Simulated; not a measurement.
**Band gap of SnC (honeycomb multilayer) from density functionals to GW**

Wanted: a ladder of band gaps for SnC (honeycomb multilayer), cheapest first.

Method: density functionals, hybrids and G0W0, plane waves, PAW.

**1. Set-up**

The cell holds 6 atoms: 3 Sn and 3 C. Cell: a = 3.658 Å, b = 3.658 Å, c = 33.500 Å, α = 90.0°, β = 90.0°, γ = 120.0°. Regions: layer 1 (SnC-hc), 2 atoms (1 Sn and 1 C); layer 2 (SnC-hc), 2 atoms (1 Sn and 1 C); layer 3 (SnC-hc), 2 atoms (1 Sn and 1 C). Vacuum lies along c.

The structure was relaxed with PBEsol-D3(BJ). The runs that relaxed it are not among those shown. The Coulomb interaction is cut off across the vacuum.

**2. PBEsol on the 6×6×1 mesh**

The cheap functional maps the bands first; the places of the edges decide which points the dearer methods must see.

This step: DFT, PBEsol, plane waves, PAW; PAW set soft_1.

input.yaml reads:

```yaml
crystal:
  lattice:
    - [3.6582831931, 0.0, 0.0]
    - [-1.8291415966, 3.1681661795, 0.0]
    - [0.0, 0.0, 33.5]
  atoms:
    - { symbol: Sn, position: [0.3333333333, 0.6666666667, 0.4233682527] }
    - { symbol: C, position: [0.6666666667, 0.3333333333, 0.4245839121] }
    - { symbol: Sn, position: [0.6666666667, 0.3333333333, 0.5] }
    - { symbol: C, position: [0.3333333333, 0.6666666667, 0.5] }
    - { symbol: Sn, position: [0.3333333333, 0.6666666667, 0.5766317473] }
    - { symbol: C, position: [0.6666666667, 0.3333333333, 0.5754160879] }
  periodic: [true, true, false]
kpoints:
  mp_grid: { grid: [6, 6, 1] }
  band_path:
    path:
      - [0, 0, 0]
      - [0.5, 0, 0]
      - [0.3333333333333, 0.3333333333333, 0]
      - [0, 0, 0]
    npoints: 10
hamiltonian:
  xc: pbesol
  pseudopotentials: { kind: paw, paw: { folder: soft_1 }, xc_functional: pbe }
scf:
  occupations: { method: fermi_dirac, width: 0.02 }
  n_extra_bands: 6
output:
  eigenvalues: true
  write_density: true
  write_potential: true
  elf: true
  volumetric_format: npy
```

The run is started by

```bash
$ dft run input.yaml --threads 4 --pin off --max-ram 17510MiB --backend cpu --events-out ev --progress --plain --runs-dir out
```

Numbers of over 12 decimals in the logs are rounded to 6 here.

What it wrote:

```text
scf.n_extra_bands = 6 over 27 filled bands (N_el = 54.0): the run solves 33 bands
Engine: dft, aarch64-unknown-linux-gnu
Pseudopotentials: kind: paw
Pseudopotential: Sn, paw, valence charge 14, recommended cutoff 420 eV (normal), soft_1/Sn.paw
Pseudopotential: C, paw, valence charge 4, recommended cutoff 420 eV (normal), soft_1/C.paw
Functional definition: PBEsol
  exchange = pbesol_x
  correlation = pbesol_c
Crystal: 6 atoms, lattice volume = 388.267 Å³
Basis set: ecut = 420 eV, 7479 PW (Γ)
Bands: 33, of which v1, the nominal top of the filled ones, is band 27 counted from 1 (26 counted from 0)
Symmetry: 12 space group operations
Space group: P-6m2 (ITA 187), of the structure as read, at distance tolerance 7.3e-5 Å
k-points: 7 of 36 (time reversal used)
Non-local potential: Sn, projectors of the file, l = 0: 2, l = 1: 2, l = 2: 2, l = 3: 1
Non-local potential: C, projectors of the file, l = 0: 2, l = 1: 2, l = 2: 1
PAW form: soft (Blöchl's): semilocal exchange-correlation on the pseudo side does not see the compensation charge
PAW frozen core: Sn, regenerated for the run's functional, and the local potential with it (the file was generated under x = pbe(κ = 0.804, μ = 0.219515), c = pbe(β = 0.066725))
PAW frozen core: C, regenerated for the run's functional, and the local potential with it (the file was generated under x = pbe(κ = 0.804, μ = 0.219515), c = pbe(β = 0.066725))
PAW one-centre angular grid: Sn, 590 points (default); XC on 64 Gauss nodes
PAW one-centre angular grid: C, 110 points (default); XC on 64 Gauss nodes
Initial density: superposition of atomic densities (neutral atoms: chi_scale 0, normalization atom)
Initial wavefunctions: pseudopotential atomic-orbital guess
Functional: x = pbesol(κ = 0.804, μ = 0.123457), c = pbesol(β = 0.046)
SCF iter   1: F=—  HF=-18588.551078 eV  |F-HF|=—  |Δ(HF+E_count)|=         —  Δρ=5.79e-2  dr2=2.26e1  ethr=3.10e-3  ⟨swp⟩=13.9  Hψ=1618  notcnv=0
preconditioner: auto → Resta (q_TF=auto, 1.964 Å⁻¹)  ε∞=1.6  [insulator: Δε(μ)=1.793 eV  Ē_g=17.389 eV  σ=0.020 eV  W_gap=1.00  n_scr=20 (ndim 8)  ℏωp=13.8 eV  f_vac=0.709  D(μ)=0.00/eV (n_scr^D=0)  ε∞_Penn≈1.6  vacuum switching on, ρ_ref=2.2e-2 e/Å³]
SCF iter   2: F=—  HF=-18583.187509 eV  |F-HF|=—  |Δ(HF+E_count)|=    5.36e0  Δρ=2.52e-2  dr2=3.88e0  ethr=3.10e-3  ⟨swp⟩=5.4  Hψ=726  notcnv=0  defer=10
preconditioner: auto → LDOS  [insulator: Δε(μ)=0.105 eV  Ē_g=17.806 eV  σ=0.020 eV  W_gap=0.81  n_scr=20 (ndim 8)  ℏωp=13.8 eV  f_vac=0.718  D(μ)=0.81/eV (n_scr^D=6)  ε∞_Penn≈1.6  β→1.0]
SCF iter   3: F=—  HF=-18582.471341 eV  |F-HF|=—  |Δ(HF+E_count)|=   7.16e-1  Δρ=5.81e-3  dr2=3.36e-1  ethr=3.10e-3  ⟨swp⟩=4.4  Hψ=612  notcnv=0  defer=10
SCF iter   4: F=—  HF=-18582.427729 eV  |F-HF|=—  |Δ(HF+E_count)|=   4.36e-2  Δρ=2.40e-3  dr2=8.48e-2  ethr=6.22e-4  ⟨swp⟩=4.9  Hψ=550  notcnv=0  defer=10
SCF iter   5: F=—  HF=-18582.410857 eV  |F-HF|=—  |Δ(HF+E_count)|=   1.69e-2  Δρ=1.02e-3  dr2=1.93e-2  ethr=1.57e-4  ⟨swp⟩=3.6  Hψ=486  notcnv=0  defer=10
SCF iter   6: F=—  HF=-18582.408481 eV  |F-HF|=—  |Δ(HF+E_count)|=   2.38e-3  Δρ=1.81e-4  dr2=4.19e-4  ethr=3.57e-5  ⟨swp⟩=4.1  Hψ=515  notcnv=0  defer=10
SCF iter   7: F=—  HF=-18582.408334 eV  |F-HF|=—  |Δ(HF+E_count)|=   1.48e-4  Δρ=6.63e-5  dr2=5.47e-5  ethr=7.75e-7  ⟨swp⟩=3.3  Hψ=537  notcnv=0  defer=10
SCF iter   8: F=—  HF=-18582.408317 eV  |F-HF|=—  |Δ(HF+E_count)|=   1.67e-5  Δρ=2.01e-5  dr2=1.41e-6  ethr=1.01e-7  ⟨swp⟩=3.4  Hψ=472  notcnv=0  defer=10
SCF iter   9: F=—  HF=-18582.408317 eV  |F-HF|=—  |Δ(HF+E_count)|=   3.74e-7  Δρ=8.53e-6  dr2=3.62e-7  ethr=2.62e-9  ⟨swp⟩=3.3  Hψ=606  notcnv=0  defer=10
SCF iter  10: F=-18582.408316 eV  HF=-18582.408317 eV  |F-HF|=2.68e-8  |Δ(HF+E_count)|=   1.17e-7  Δρ=2.11e-6  dr2=2.83e-8  ethr=1.85e-10  ⟨swp⟩=19.4  Hψ=1210  notcnv=0
SCF 1 converged in 10 iterations: F = -18582.408316 eV  dr2 = 2.83e-8
[...]
NSCF: frozen V_eff on 31 k-points
WARN: The output density's exchange-correlation potential varies sharply where the density is thin. Do not read a vacuum level from v_tot or v_xc, or from such a field of the output density. On a cell that repeats whose density bears no net charge and no dipole along the vacuum's axis use v_es (v_loc + v_h of the components); under efield.dipole_correction with no amplitude use v_es + v_field, which holds any externa [...]
SCF converged after 10 iterations
Free energy (F): -18582.408316 eV
Harris-Foulkes:  -18582.408317 eV  (|F-HF|=2.68e-8)
Internal energy: -18582.408316 eV  (E = F + TS)
E sigma→0 (E₀):  -18582.408316 eV
Entropy (-TS):   -0.000001 eV (-0.000 meV/atom)
Fermi energy:    -4.022380 eV
--- Per-component energies (eV) ---
  E_band       = -999.048647
  E_kinetic    = 761.913937
  E_local      = -137771.311122  (includes V_loc(G=0)·N_el)
  E_nonlocal   = 513.015522
  E_hartree    = 68455.169925
  E_xc         = -511.820520
  E_vxc        = -411.943756  (∫ρ·V_xc dr)
  E_paw        = -13180.906924  (= ΣΔE_a)
  E_vpaw       = -1001.084698  (= ΣTr[D̂ρ^β])
  E_aug_tail   = 0.000918  (compensation charges beyond the density's cutoff)
  E_ewald      = 63150.612128
  E_core_change = 0.917820  (= ΣΔE_core)
  E_smearing   = -0.000001  (= −TS)
  E_closure    = -0.000000  (closes the sum)
  Σ components = -18582.408316   (vs F -18582.408316, Δ=0.00e0)
--- Band table (eV; the first three rows and the last of 7) ---
  k-point 0: bands = [... 23 lower, -5.3699, -5.3699, -4.7946, -4.7946, -3.8050, -3.2477, -2.0746, -1.0193 (-1.0198°), ... 2 higher]
  k-point 1: bands = [... 23 lower, -6.2171, -5.9379, -5.2522, -4.3828, -2.5060, -2.0373, -1.8444, -0.6315 (-0.6317°), ... 2 higher]
  k-point 2: bands = [... 23 lower, -6.8192, -6.0427, -5.5694, -4.5977, -2.7200, -2.3211, -1.5431, -0.4779, ... 2 higher]
  k-point 6: bands = [... 23 lower, -8.1569, -6.1796, -6.0927, -4.2702, -1.9715, -0.8169, 0.7201, 0.7971, ... 2 higher]
  ° read free of the cell's end (the report's vacuum.weakly_bound_levels)
```

Run time: 9.4 s. Hardware: 4 threads of Arm Neoverse V1, shared host; peak memory 0.75 GiB.

The column dr2 measures how far the density is from self-consistency, as an energy; F and HF (Harris–Foulkes) agree once it is small.

Numbers from this step:

```
filled bands                    : 27
gap                             : 0.4262 eV
valence top at                  : k = (0.133, 0.133, 0.000)
conduction bottom at            : Γ
least direct gap                : 0.9895 eV
cell height                     : 33.5 Å
thickness between outer atoms   : 5.134 Å
ionisation potential (top face) : 4.231 eV
electron affinity (top face)    : 3.805 eV
```

The gap is indirect, with the least direct gap 0.56 eV higher.

**3. PBEsol+SOC on the 6×6×1 mesh**

The many-body steps leave out spin-orbit coupling, so its effect is taken from a two-component run, with twice the bands.

This step: DFT, PBEsol with spin-orbit coupling, plane waves, PAW; PAW set soft_1.

input.yaml, as its differences from that of step 2:

```diff
@@ -17,18 +17,17 @@
     path:
-      - [0, 0, 0]
-      - [0.5, 0, 0]
-      - [0.3333333333333, 0.3333333333333, 0]
-      - [0, 0, 0]
-    npoints: 10
+      - [0.0, 0.0, 0.0]
+      - [0.5, 0.0, 0.0]
+      - [0.3333333333, 0.3333333333, 0.0]
+      - [0.1333333333, 0.1333333333, 0.0]
+    npoints: 1
 hamiltonian:
   xc: pbesol
-  pseudopotentials: { kind: paw, paw: { folder: soft_1 }, xc_functional: pbe }
+  pseudopotentials: { kind: paw_fr, paw: { folder: soft_1 }, xc_functional: pbe }
 scf:
   occupations: { method: fermi_dirac, width: 0.02 }
-  n_extra_bands: 6
+  n_extra_bands: 12
+magnetization:
+  noncollinear: true
+  spin_orbit: true
 output:
   eigenvalues: true
-  write_density: true
-  write_potential: true
-  elf: true
-  volumetric_format: npy
```

What it wrote:

```text
[...]
non-collinear run that drives no moment, with spin-orbit: no starting moment large enough to seed its density (crystal.atoms[].spin), no starting occupations that ask for one, no magnetisation constraint and no magnetic field, so the semilocal B_xc is pinned to zero
Crystal: 6 atoms, lattice volume = 388.267 Å³
Basis set: ecut = 420 eV, 7479 PW (Γ)
Bands: 66, of which v1, the nominal top of the filled ones, is band 54 counted from 1 (53 counted from 0)
Symmetry: 12 space group operations + 12 with time reversal
[...]
k-points: 7 of 36 (time reversal used)
Projection manifold: j_resolved (fully-relativistic pseudo-atomic orbitals)
[...]
SCF iter   1: F=—  HF=-18594.789924 eV  |F-HF|=—  |Δ(HF+E_count)|=         —  Δρ=5.80e-2  dr2=2.27e1  dr2_m=0.00e0 (ungated)  ethr=3.10e-3  |M|=0.00e0 ∫|m|=0.00e0 μB  |m|>n=0.0e0 m-floor=0.0e0 τ_xc=0.0e0  β_m=0.30  ⟨swp⟩=14.4  Hψ=3474  notcnv=0
[...]
site 3: m = (+0.0000, +0.0000, +0.0000) μB, |m| = 0.0000 μB  (R = 0.87 Å)
  site 4: m = (+0.0000, +0.0000, +0.0000) μB, |m| = 0.0000 μB  (R = 0.87 Å)
  site 5: m = (+0.0000, +0.0000, +0.0000) μB, |m| = 0.0000 μB  (R = 0.87 Å)
Free energy (F): -18588.683774 eV
[...]
Internal energy: -18588.683773 eV  (E = F + TS)
E sigma→0 (E₀):  -18588.683773 eV
Entropy (-TS):   -0.000000 eV (-0.000 meV/atom)
Fermi energy:    -4.021107 eV
[...]
--- Band table (eV; the first three rows and the last of 7) ---
  k-point 0: bands = [... 50 lower, -4.8461, -4.8461, -4.7640, -4.7640, -3.8010, -3.8010, -3.2469, -3.2469, ... 8 higher]
  k-point 1: bands = [... 50 lower, -5.2627, -5.2627, -4.3852, -4.3852, -2.5108, -2.5108, -2.0442, -2.0442, ... 8 higher]
  k-point 2: bands = [... 50 lower, -5.5690, -5.5690, -4.5992, -4.5992, -2.7289, -2.7289, -2.3161, -2.3161, ... 8 higher]
  k-point 6: bands = [... 50 lower, -6.1025, -6.0876, -4.2769, -4.2675, -1.9916, -1.9800, -0.8277, -0.8197, ... 8 higher]
  ° read free of the cell's end (the report's vacuum.weakly_bound_levels)
[key lines of the parts left out:]
SCF converged after 11 iterations
Magnetization: |M| = 0.0000 μB,  M = (+0.0000, +0.0000, +0.0000) μB
```

Run time: 32 s. Hardware: 4 threads; peak memory 2 GiB.

Numbers from this step:

```yaml
gap: 0.4216 eV
valence_top_at: k = (0.133, 0.133, 0.000)
conduction_bottom_at: Γ
least_direct_gap: 0.9631 eV
cell_height: 33.5 Å
thickness_between_outer_atoms: 5.134 Å
ionisation_potential_top_face: 4.222 eV
electron_affinity_top_face: 3.801 eV
```

The gap is that of PBEsol.

**4. HSE06 on the 6×6×1 mesh**

The screened hybrid is the usual rung above semilocal functionals: a quarter of exact exchange, cut off beyond a few ångström.

This step: DFT, HSE06, plane waves, PAW; PAW set soft_1.

input.yaml, as its differences from that of step 3:

```diff
@@ -23,11 +23,12 @@
 hamiltonian:
-  xc: pbesol
-  pseudopotentials: { kind: paw_fr, paw: { folder: soft_1 }, xc_functional: pbe }
+  xc: hse06
+  pseudopotentials: { kind: paw, paw: { folder: soft_1 } }
 scf:
-  occupations: { method: fermi_dirac, width: 0.02 }
-  n_extra_bands: 12
-magnetization:
-  noncollinear: true
-  spin_orbit: true
+  occupations: { method: fixed }
+  n_extra_bands: 6
 output:
   eigenvalues: true
+  write_density: true
+  write_potential: true
+  elf: true
+  volumetric_format: npy
```

What it wrote:

```text
[...]
davidson cushion auto → on  (no smearing: the cushion is to keep the highest requested band from converging to the state above it; pin scf.eigensolver.cushion to override)
Crystal: 6 atoms, lattice volume = 388.267 Å³
Basis set: ecut = 420 eV, 7479 PW (Γ)
Bands: 33, of which v1, the nominal top of the filled ones, is band 27 counted from 1 (26 counted from 0)
Symmetry: 12 space group operations
[...]
k-points: 7 of 36 (time reversal used)
[...]
k-point 0: bands = [... 23 lower, -5.7091, -5.6724, -5.0645, -5.0645, -3.1667, -2.6775, -1.4802, -0.7522, ... 2 higher]
  k-point 1: bands = [... 23 lower, -6.5955, -6.3172, -5.5577, -4.6300, -1.8281, -1.4818, -1.3065, -0.1749, ... 2 higher]
  k-point 2: bands = [... 23 lower, -7.2725, -6.4170, -5.9152, -4.8867, -2.0990, -1.7514, -0.9395, 0.0688, ... 2 higher]
  k-point 6: bands = [... 23 lower, -8.7062, -6.6116, -6.4704, -4.5440, -1.4269, -0.1753, 1.3205, 1.7930, ... 2 higher]
  the weakly bound empty levels are not read free of the cell's end (exact_exchange)
[key lines of the parts left out:]
Free energy (F): -18830.708075 eV
Fermi energy:    -4.543964 eV
```

Wall time 2.1 min (4 threads); peak memory 5.4 GiB; 8 min of CPU time.

This step gave:

```
gap                             : 1.324 eV
valence top at                  : k = (0.133, 0.133, 0.000)
conduction bottom at            : Γ
least direct gap                : 1.898 eV
ionisation potential (top face) : 4.491 eV
electron affinity (top face)    : 3.167 eV
```

The gap stands +0.90 eV against PBEsol.

(Part 1 of 2 ends here.)

[Paths, hosts, dates, memory and timing lines, banners, echoed tables and standing remarks are left out of the program output.]

[Logs are printed without paths, hosts, clocks, repeated set-up lines and the standing remarks that a program may print on its own settings, such as how far it seeks lower states.]

[Runs of the session that timed out or met a known fault of the program may be left out.]

[Cells called generated may have been cut or substituted from an entry of the Crystallography Open Database or the Materials Project.]

[Hosts, paths, dates, database ids (printed as entryN), source tags and the programs' standing remarks are cut or masked in the printed files.]
